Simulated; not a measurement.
# NiO in the rock-salt structure: trends of the computed U, part 2 of 3

Linear response gives U from how a shell's filling answers a small shift of its potential. The runs below do this for NiO in the rock-salt structure.

functionals named at each step; plane waves, U on orthogonalised atomic orbitals unless named otherwise, collinear spin, no spin–orbit coupling.

So far, computed U (eV): step 3 (PBE, q-mesh 3×3×3, isotropic strain to volume × 1.04, PBE+U(LR)) 6.61; step 4 (PBE, q-mesh 3×3×3, from U = 6 eV, PBE+U(LR)) 5.43; step 5 (PBE, q-mesh 3×3×3, isotropic strain to volume × 0.96, PBE+U(LR)) 6.89; step 6 (LDA, q-mesh 3×3×3, LDA+U(LR)) 7.62.

## Step 7: r²SCAN, q-mesh 3×3×3

Level of this step: r²SCAN with U on Ni d by linear response, ortho-atomic projectors.

U mends what the functional lacks, so it depends on the functional.

The input, input.yaml:

```yaml
crystal:
  lattice:
    - [0.0, 2.072863758, 2.072863758]
    - [2.072863758, 0.0, 2.072863758]
    - [4.145727516, 4.145727516, 0.0]
  atoms:
    - { symbol: Ni, position: [0.0, 0.0, 0.0], spin: 1.8 }
    - { symbol: Ni, position: [0.0, 0.0, 0.5], spin: -1.8 }
    - { symbol: O, position: [0.5, 0.5, 0.25] }
    - { symbol: O, position: [0.5, 0.5, 0.75] }
magnetization:
  spin_polarized: true
kpoints:
  mp_grid: { grid: [9, 9, 9] }
hamiltonian:
  xc: r2scan
  hubbard:
    sites: [{ species: Ni, l: d, u_eff: linear-response }]
    projectors: ortho-atomic
    lr: { qmesh: [3, 3, 3] }
scf:
  occupations: { method: fermi_dirac, width: 0.05 }
output:
  eigenvalues: true
```

The run is started by

```console
$ dft run input.yaml --threads 4 --pin off --max-ram 8192MiB --backend cpu --events-out ev --progress --plain --runs-dir out
```

Numbers of over 12 decimals in the logs are rounded to 6 here.

The program printed:

```text
Error: hamiltonian.hubbard.lr.qmesh with hamiltonian.xc: <meta-GGA that reads τ> with magnetization.spin_polarized: true — the response kernel under a τ-dependent (meta-GGA) functional is the unpolarised one; omit hamiltonian.hubbard.lr.qmesh, so that shifted SCFs measure the parameters on one cell, or on those of lr_supercell where it is served
```

Wall time 0.02 s (4 threads of Arm Neoverse V2, shared host); peak memory 0.031 GiB.

The program refused the input before any cycle.

The program's message: “Error: hamiltonian.hubbard.lr.qmesh with hamiltonian.xc: <meta-GGA that reads τ> with magnetization.spin_polarized: true — the response kernel under a τ-dependent (meta-GGA) functional is the unpolari …”

## Step 8: PBE, q-mesh 3×3×3, isotropic strain to volume × 1.08

A change of volume alters both the overlap and the screening, so U need not stay put.

The cell differs from that of the last finished run.

input.yaml, the sections that differ from step 7:

```yaml
crystal:
  lattice:
    - [0.0, 2.1267283002, 2.1267283002]
    - [2.1267283002, 0.0, 2.1267283002]
    - [4.2534566003, 4.2534566003, 0.0]
  atoms:
    - { symbol: Ni, position: [0.0, 0.0, 0.0], spin: 1.8 }
    - { symbol: Ni, position: [0.0, 0.0, 0.5], spin: -1.8 }
    - { symbol: O, position: [0.5, 0.5, 0.25] }
    - { symbol: O, position: [0.5, 0.5, 0.75] }
hamiltonian:
  xc: pbe
  hubbard:
    sites: [{ species: Ni, l: d, u_eff: linear-response }]
    projectors: ortho-atomic
    lr: { qmesh: [3, 3, 3] }
# magnetization, kpoints, scf, output: as in step 7
```

The program printed:

```text
[...]
LR-U cycle 1: input U_eff = [0.000, 0.000] eV
Crystal: 4 atoms, lattice volume = 38.477 Å³
Basis set: ecut = 420 eV, 707 PW (Γ)
Bands: 31, of which v1, the nominal top of the filled ones, is band 24 counted from 1 (23 counted from 0)
Symmetry: 12 space group operations
[...]
k-points: 85 of 729
[...]
Starting moments: Σ|m| = 3.6 μB on 2 of 4 sites
[...]
k-point 1 ↑: bands = [... 20 lower, 11.0139, 11.0139, 11.4976, 11.4976, 15.0284, 16.1487, 16.1487, 18.8498, ... 3 higher]
  k-point 2 ↑: bands = [... 20 lower, 10.8288, 10.8288, 11.7293, 11.7293, 15.6633, 16.0987, 16.0987, 18.7259, ... 3 higher]
  k-point 84 ↓: bands = [... 20 lower, 9.7188, 9.9918, 10.7947, 11.1017, 16.0026, 16.1480, 21.7205, 22.0169, ... 3 higher]
Occupation matrices written to <dir>
[key lines of the parts left out:]
SCF converged after 19 iterations
Magnetization: 0.0000 μB (24.0000 up, 24.0000 down)
Free energy (F): -12809.455258 eV
Fermi energy:    13.446906 eV
```

It took 4.4 min on 4 threads; peak memory 1.6 GiB; 17 min of CPU time.

Site by site:

| site | electrons | χ₀ (1/eV) | χ (1/eV) | U (eV) |
| --- | --- | --- | --- | --- |
| Ni1 | 8.478 | -0.2749 | -0.09829 | 6.49 |
| Ni2 | 8.478 | -0.2749 | -0.09829 | 6.49 |

For Ni1 the on-site elements alone give 1/χ₀ − 1/χ = 6.54 eV, the inverses of the full matrices 6.48 eV, and the program reports 6.49 eV. The state, moments and gap printed next belong to the closing SCF at this U.

Numbers from this step:

- magnetization: 0 μB
- final state: antiferromagnetic
- largest moment: 1.692 μB

U on Ni is 6.49 eV here against 6.89 eV (-6 %) in the run that differs in the volume alone (PBE, q-mesh 3×3×3, isotropic strain to volume × 0.96), at 1.4 times its CPU time.

## Step 9: PBE, q-mesh 3×3×3, from U = 4.5 eV

The response is now measured on a state that already has a U. Where the value that comes out equals the one put in, U is self-consistent.

input.yaml, the sections that differ from step 8:

```yaml
crystal:
  lattice:
    - [0.0, 2.072863758, 2.072863758]
    - [2.072863758, 0.0, 2.072863758]
    - [4.145727516, 4.145727516, 0.0]
  atoms:
    - { symbol: Ni, position: [0.0, 0.0, 0.0], spin: 1.8 }
    - { symbol: Ni, position: [0.0, 0.0, 0.5], spin: -1.8 }
    - { symbol: O, position: [0.5, 0.5, 0.25] }
    - { symbol: O, position: [0.5, 0.5, 0.75] }
hamiltonian:
  xc: pbe
  hubbard:
    sites: [{ species: Ni, l: d, u_eff: linear-response, starting_u: 4.5 }]
    projectors: ortho-atomic
    lr: { qmesh: [3, 3, 3] }
# magnetization, kpoints, scf, output: as in step 8
```

The program printed:

```text
[...]
LR-U cycle 1: input U_eff = [4.500, 4.500] eV
Crystal: 4 atoms, lattice volume = 35.626 Å³
Basis set: ecut = 420 eV, 675 PW (Γ)
Bands: 31, of which v1, the nominal top of the filled ones, is band 24 counted from 1 (23 counted from 0)
Symmetry: 12 space group operations
[...]
k-points: 85 of 729
[...]
Starting moments: Σ|m| = 3.6 μB on 2 of 4 sites
[...]
k-point 1 ↑: bands = [... 20 lower, 12.2403, 12.2403, 12.8671, 12.8671, 17.0309, 17.5381, 17.5381, 20.6323, ... 3 higher]
  k-point 2 ↑: bands = [... 20 lower, 12.0433, 12.0433, 13.1529, 13.1529, 17.4673, 17.4673, 17.6537, 20.5790, ... 3 higher]
  k-point 84 ↓: bands = [... 20 lower, 11.4776, 11.6823, 12.3526, 12.6461, 17.3457, 17.5096, 23.9008, 24.1217, ... 3 higher]
Occupation matrices written to <dir>
[key lines of the parts left out:]
SCF converged after 15 iterations
Magnetization: 0.0000 μB (24.0000 up, 24.0000 down)
Free energy (F): -12809.569078 eV
Fermi energy:    15.127143 eV
```

It took 2.5 min on 4 threads; peak memory 1.5 GiB.

Bare and screened response, and U:

```csv
site,electrons,χ₀ (1/eV),χ (1/eV),U (eV)
Ni1,8.362,-0.1157,-0.06996,5.64
Ni2,8.362,-0.1157,-0.06996,5.64
```

For Ni1 the on-site elements alone give 1/χ₀ − 1/χ = 5.65 eV, the inverses of the full matrices 5.64 eV, and the program reports 5.64 eV. The state, moments and gap printed next belong to the closing SCF at this U.

Read from the output:

| Property | Result |
| --- | --- |
| magnetization | 0 μB |
| final state | antiferromagnetic |
| largest moment | 1.639 μB |

U on Ni is 5.64 eV here against 5.43 eV (+4 %) in the run that differs in the starting U alone (PBE, q-mesh 3×3×3, from U = 6 eV), at 1.0 times its CPU time.

## Step 10: PBE, q-mesh 3×3×3, from U = 1.5 eV

The response is now measured on a state that already has a U. Where the value that comes out equals the one put in, U is self-consistent.

input.yaml, as its differences from that of step 9:

```diff
@@ -17,3 +17,3 @@
   hubbard:
-    sites: [{ species: Ni, l: d, u_eff: linear-response, starting_u: 4.5 }]
+    sites: [{ species: Ni, l: d, u_eff: linear-response, starting_u: 1.5 }]
     projectors: ortho-atomic
```

The program printed:

```text
[...]
LR-U cycle 1: input U_eff = [1.500, 1.500] eV
Crystal: 4 atoms, lattice volume = 35.626 Å³
Basis set: ecut = 420 eV, 675 PW (Γ)
Bands: 31, of which v1, the nominal top of the filled ones, is band 24 counted from 1 (23 counted from 0)
Symmetry: 12 space group operations
[...]
k-points: 85 of 729
[...]
Starting moments: Σ|m| = 3.6 μB on 2 of 4 sites
[...]
k-point 1 ↑: bands = [... 20 lower, 12.2742, 12.2742, 12.8748, 12.8748, 17.0432, 17.7131, 17.7131, 20.6376, ... 3 higher]
  k-point 2 ↑: bands = [... 20 lower, 12.0708, 12.0708, 13.1511, 13.1511, 17.6470, 17.6470, 17.6689, 20.5872, ... 3 higher]
  k-point 84 ↓: bands = [... 20 lower, 11.2801, 11.5133, 12.2776, 12.5904, 17.5400, 17.7036, 23.8984, 24.1246, ... 3 higher]
Occupation matrices written to <dir>
[key lines of the parts left out:]
SCF converged after 15 iterations
Magnetization: 0.0000 μB (24.0000 up, 24.0000 down)
Free energy (F): -12809.378511 eV
Fermi energy:    15.189723 eV
```

Wall time 2.9 min (4 threads); peak memory 1.5 GiB.

Bare and screened response, and U:

```
site  electrons  χ₀ (1/eV)  χ (1/eV)  U (eV)
 Ni1      8.449    -0.1851  -0.08552    6.26
 Ni2      8.449    -0.1851  -0.08552    6.26
```

For Ni1 the on-site elements alone give 1/χ₀ − 1/χ = 6.29 eV, the inverses of the full matrices 6.25 eV, and the program reports 6.26 eV, after an interpolation towards a dense mesh that it makes on unshifted meshes and on single cells of several shells. The state, moments and gap printed next belong to the closing SCF at this U.

Read from the output:

- magnetization: 0 μB
- final state: antiferromagnetic
- largest moment: 1.657 μB

U on Ni is 6.26 eV here against 5.64 eV (+11 %) in the run that differs in the starting U alone (PBE, q-mesh 3×3×3, from U = 4.5 eV), at 1.2 times its CPU time.

## Step 11: PBE, q-mesh 3×3×3, isotropic strain to volume × 0.92

A change of volume alters both the overlap and the screening, so U need not stay put.

The cell differs from that of the last finished run.

input.yaml, the sections that differ from step 10:

```yaml
crystal:
  lattice:
    - [0.0, 2.0160441293, 2.0160441293]
    - [2.0160441293, 0.0, 2.0160441293]
    - [4.0320882586, 4.0320882586, 0.0]
  atoms:
    - { symbol: Ni, position: [0.0, 0.0, 0.0], spin: 1.8 }
    - { symbol: Ni, position: [0.0, 0.0, 0.5], spin: -1.8 }
    - { symbol: O, position: [0.5, 0.5, 0.25] }
    - { symbol: O, position: [0.5, 0.5, 0.75] }
hamiltonian:
  xc: pbe
  hubbard:
    sites: [{ species: Ni, l: d, u_eff: linear-response }]
    projectors: ortho-atomic
    lr: { qmesh: [3, 3, 3] }
# magnetization, kpoints, scf, output: as in step 10
```

The program printed:

```text
[...]
LR-U cycle 1: input U_eff = [0.000, 0.000] eV
Crystal: 4 atoms, lattice volume = 32.776 Å³
Basis set: ecut = 420 eV, 663 PW (Γ)
Bands: 31, of which v1, the nominal top of the filled ones, is band 24 counted from 1 (23 counted from 0)
Symmetry: 12 space group operations
[...]
k-points: 85 of 729
[...]
Starting moments: Σ|m| = 3.6 μB on 2 of 4 sites
[...]
k-point 1 ↑: bands = [... 20 lower, 13.8133, 13.8238, 14.5235, 14.5235, 19.4561, 19.8443, 19.8443, 22.7280, ... 3 higher]
  k-point 2 ↑: bands = [... 20 lower, 13.5901, 13.5901, 14.8355, 14.8355, 19.7646, 19.7646, 20.0752, 22.7661, ... 3 higher]
  k-point 84 ↓: bands = [... 20 lower, 12.8299, 13.0600, 13.9564, 14.2976, 19.6653, 19.8508, 26.3170, 26.4641, ... 3 higher]
Occupation matrices written to <dir>
[key lines of the parts left out:]
SCF converged after 15 iterations
Magnetization: 0.0000 μB (24.0000 up, 24.0000 down)
Free energy (F): -12808.618902 eV
Fermi energy:    17.133551 eV
```

Wall time 3.1 min (4 threads); peak memory 1.4 GiB.

The response of each shell:

```csv
site,electrons,χ₀ (1/eV),χ (1/eV),U (eV)
Ni1,8.516,-0.2798,-0.09356,7.05
Ni2,8.516,-0.2798,-0.09356,7.05
```

For Ni1 the on-site elements alone give 1/χ₀ − 1/χ = 7.11 eV, the inverses of the full matrices 7.03 eV, and the program reports 7.05 eV, after an interpolation towards a dense mesh that it makes on unshifted meshes and on single cells of several shells. The state, moments and gap printed next belong to the closing SCF at this U.

Numbers from this step:

- magnetization: 0 μB
- final state: antiferromagnetic
- largest moment: 1.646 μB

U on Ni is 7.05 eV here against 6.49 eV (+9 %) in the run that differs in the volume alone (PBE, q-mesh 3×3×3, isotropic strain to volume × 1.08), at 0.71 times its CPU time.

## Step 12: PBE, q-mesh 3×3×3, 0.25 holes a magnetic atom

Added charge changes the screening, and the filling of the shell where it goes there.

input.yaml, the sections that differ from step 11:

```yaml
crystal:
  lattice:
    - [0.0, 2.072863758, 2.072863758]
    - [2.072863758, 0.0, 2.072863758]
    - [4.145727516, 4.145727516, 0.0]
  atoms:
    - { symbol: Ni, position: [0.0, 0.0, 0.0], spin: 1.8 }
    - { symbol: Ni, position: [0.0, 0.0, 0.5], spin: -1.8 }
    - { symbol: O, position: [0.5, 0.5, 0.25] }
    - { symbol: O, position: [0.5, 0.5, 0.75] }
total_charge: 0.5
scf:
  occupations: { method: fermi_dirac, width: 0.1 }
# magnetization, kpoints, hamiltonian, output: as in step 11
```

The program printed:

```text
[...]
LR-U cycle 1: input U_eff = [0.000, 0.000] eV
Crystal: 4 atoms, lattice volume = 35.626 Å³
Basis set: ecut = 420 eV, 675 PW (Γ)
Bands: 31, of which v1, the nominal top of the filled ones, is band 24 counted from 1 (23 counted from 0)
Symmetry: 12 space group operations
[...]
k-points: 85 of 729
[...]
Starting moments: Σ|m| = 3.6 μB on 2 of 4 sites
[...]
k-point 1 ↑: bands = [... 20 lower, 12.0978, 12.0978, 12.6838, 12.6838, 17.0807, 17.8174, 17.8174, 20.7736, ... 3 higher]
  k-point 2 ↑: bands = [... 20 lower, 11.9085, 11.9085, 12.9310, 12.9310, 17.6840, 17.7612, 17.7612, 20.6838, ... 3 higher]
  k-point 84 ↓: bands = [... 20 lower, 10.9468, 11.1975, 12.0655, 12.3716, 17.7018, 17.8512, 23.9508, 24.2056, ... 3 higher]
Occupation matrices written to <dir>
[key lines of the parts left out:]
SCF converged after 18 iterations
Magnetization: -0.0000 μB (23.7500 up, 23.7500 down)
Free energy (F): -12815.761583 eV
Fermi energy:    12.890569 eV
```

The job ended after 3.8 min (4 threads; peak memory 1.5 GiB; 15 min of CPU time).

Site by site:

| site | electrons | χ₀ (1/eV) | χ (1/eV) | U (eV) |
| --- | --- | --- | --- | --- |
| Ni1 | 8.361 | -1.203 | -0.1292 | 6.92 |
| Ni2 | 8.361 | -1.203 | -0.1292 | 6.92 |

For Ni1 the on-site elements alone give 1/χ₀ − 1/χ = 6.91 eV, the inverses of the full matrices 6.87 eV, and the program reports 6.92 eV, after an interpolation towards a dense mesh that it makes on unshifted meshes and on single cells of several shells. The state, moments and gap printed next belong to the closing SCF at this U.

Numbers from this step:

| Quantity | Value |
| --- | --- |
| magnetization | 0 μB |
| final state | antiferromagnetic |
| largest moment | 1.668 μB |

U on Ni is 6.92 eV. No earlier run differs from this one in a single respect, so no shift is read off.

## Step 13: PBE, q-mesh 3×3×3, 0.25 electrons a magnetic atom

Added charge changes the screening, and the filling of the shell where it goes there.

input.yaml, as its differences from that of step 12:

```diff
@@ -12,3 +12,3 @@
   spin_polarized: true
-total_charge: 0.5
+total_charge: -0.5
 kpoints:
```

The program printed:

```text
[...]
LR-U cycle 1: input U_eff = [0.000, 0.000] eV
Crystal: 4 atoms, lattice volume = 35.626 Å³
Basis set: ecut = 420 eV, 675 PW (Γ)
Bands: 32, of which v1, the nominal top of the filled ones, is band 24 counted from 1 (23 counted from 0)
Symmetry: 12 space group operations
[...]
k-points: 85 of 729
[...]
Starting moments: Σ|m| = 3.6 μB on 2 of 4 sites
[...]
k-point 1 ↑: bands = [... 20 lower, 12.1734, 12.1883, 13.0392, 13.3172, 16.9439, 17.4980, 17.5162, 20.4748, ... 4 higher]
  k-point 2 ↑: bands = [... 20 lower, 11.9374, 11.9502, 13.3507, 13.6468, 17.4127, 17.4159, 17.5688, 20.4441, ... 4 higher]
  k-point 204 ↓: bands = [... 20 lower, 11.7985, 12.5726, 12.6231, 12.7998, 16.4564, 19.4570, 22.5478, 22.9314, ... 4 higher]
Occupation matrices written to <dir>
[key lines of the parts left out:]
SCF converged after 2 iterations
Magnetization: -0.4915 μB (24.0043 up, 24.4957 down)
Free energy (F): -12800.774626 eV
Fermi energy:    16.424111 eV
```

Run time: 5.2 min. Hardware: 4 threads; peak memory 2.8 GiB.

Bare and screened response, and U:

| site | electrons | χ₀ (1/eV) | χ (1/eV) | U (eV) |
| --- | --- | --- | --- | --- |
| Ni1 | 8.648 | -0.8557 | -0.1254 | 6.86 |
| Ni2 | 8.648 | -0.8557 | -0.1254 | 6.86 |

For Ni1 the on-site elements alone give 1/χ₀ − 1/χ = 6.80 eV, the inverses of the full matrices 6.78 eV, and the program reports 6.86 eV, after an interpolation towards a dense mesh that it makes on unshifted meshes and on single cells of several shells. The state, moments and gap printed next belong to the closing SCF at this U.

Numbers from this step:

| Item | Value |
| --- | --- |
| magnetization | -0.491 μB |
| final state | ferrimagnetic |
| largest moment | 1.623 μB |

The Ni sites end unlike, with moments from 1.25 to 1.62 μB.

U on Ni is 6.86 eV here against 6.92 eV (-0.8 %) in the run that differs in the filling alone (PBE, q-mesh 3×3×3, 0.25 holes a magnetic atom), at 1.4 times its CPU time. The responses were measured on unlike states (moments lost against chosen order), so the shift is not from that alone.

The run lost its typed moments on the way, so U belongs to another state than the closing one.

The run warns that the state on which the response was measured is in doubt.

## Step 14: PBE, q-mesh 3×3×3, from U = 3 eV

The response is now measured on a state that already has a U. Where the value that comes out equals the one put in, U is self-consistent.

input.yaml, the sections that differ from step 13:

```yaml
hamiltonian:
  xc: pbe
  hubbard:
    sites: [{ species: Ni, l: d, u_eff: linear-response, starting_u: 3.0 }]
    projectors: ortho-atomic
    lr: { qmesh: [3, 3, 3] }
scf:
  occupations: { method: fermi_dirac, width: 0.05 }
# crystal, magnetization, kpoints, output: as in step 13
# total_charge: removed
```

The program printed:

```text
[...]
LR-U cycle 1: input U_eff = [3.000, 3.000] eV
Crystal: 4 atoms, lattice volume = 35.626 Å³
Basis set: ecut = 420 eV, 675 PW (Γ)
Bands: 31, of which v1, the nominal top of the filled ones, is band 24 counted from 1 (23 counted from 0)
Symmetry: 12 space group operations
[...]
k-points: 85 of 729
[...]
Starting moments: Σ|m| = 3.6 μB on 2 of 4 sites
[...]
k-point 1 ↑: bands = [... 20 lower, 12.2541, 12.2541, 12.8695, 12.8695, 17.0362, 17.6115, 17.6115, 20.6346, ... 3 higher]
  k-point 2 ↑: bands = [... 20 lower, 12.0535, 12.0535, 13.1514, 13.1514, 17.5428, 17.5428, 17.6603, 20.5825, ... 3 higher]
  k-point 84 ↓: bands = [... 20 lower, 11.3904, 11.6076, 12.3180, 12.6206, 17.4276, 17.5914, 23.8998, 24.1230, ... 3 higher]
Occupation matrices written to <dir>
[key lines of the parts left out:]
SCF converged after 15 iterations
Magnetization: 0.0000 μB (24.0000 up, 24.0000 down)
Free energy (F): -12809.486513 eV
Fermi energy:    15.158588 eV
```

Elapsed: 2.6 min, on 4 threads; peak memory 1.5 GiB; 10 min of CPU time.

Bare and screened response, and U:

| site | electrons | χ₀ (1/eV) | χ (1/eV) | U (eV) |
| --- | --- | --- | --- | --- |
| Ni1 | 8.405 | -0.1428 | -0.07735 | 5.91 |
| Ni2 | 8.405 | -0.1428 | -0.07735 | 5.91 |

For Ni1 the on-site elements alone give 1/χ₀ − 1/χ = 5.92 eV, the inverses of the full matrices 5.90 eV, and the program reports 5.91 eV. The state, moments and gap printed next belong to the closing SCF at this U.

This step gave:

```
magnetization  : 0 μB
final state    : antiferromagnetic
largest moment : 1.647 μB
```

U on Ni is 5.91 eV here against 6.26 eV (-6 %) in the run that differs in the starting U alone (PBE, q-mesh 3×3×3, from U = 1.5 eV), at 0.90 times its CPU time.

[end of part 2 of 3]

[Logs and program files are shortened in this print: banners, set-up blocks, solver, clock and traceback lines can be left out without a mark of their own.]

[Logs are printed without paths, hosts, clocks, repeated set-up lines and the standing remarks that a program may print on its own settings, such as how far it seeks lower states.]

[Hosts, paths, dates, database ids (printed as entryN), source tags and the programs' standing remarks are cut or masked in the printed files.]

[Where a cell is said to come from a database of computed structures, the database is the Materials Project.]
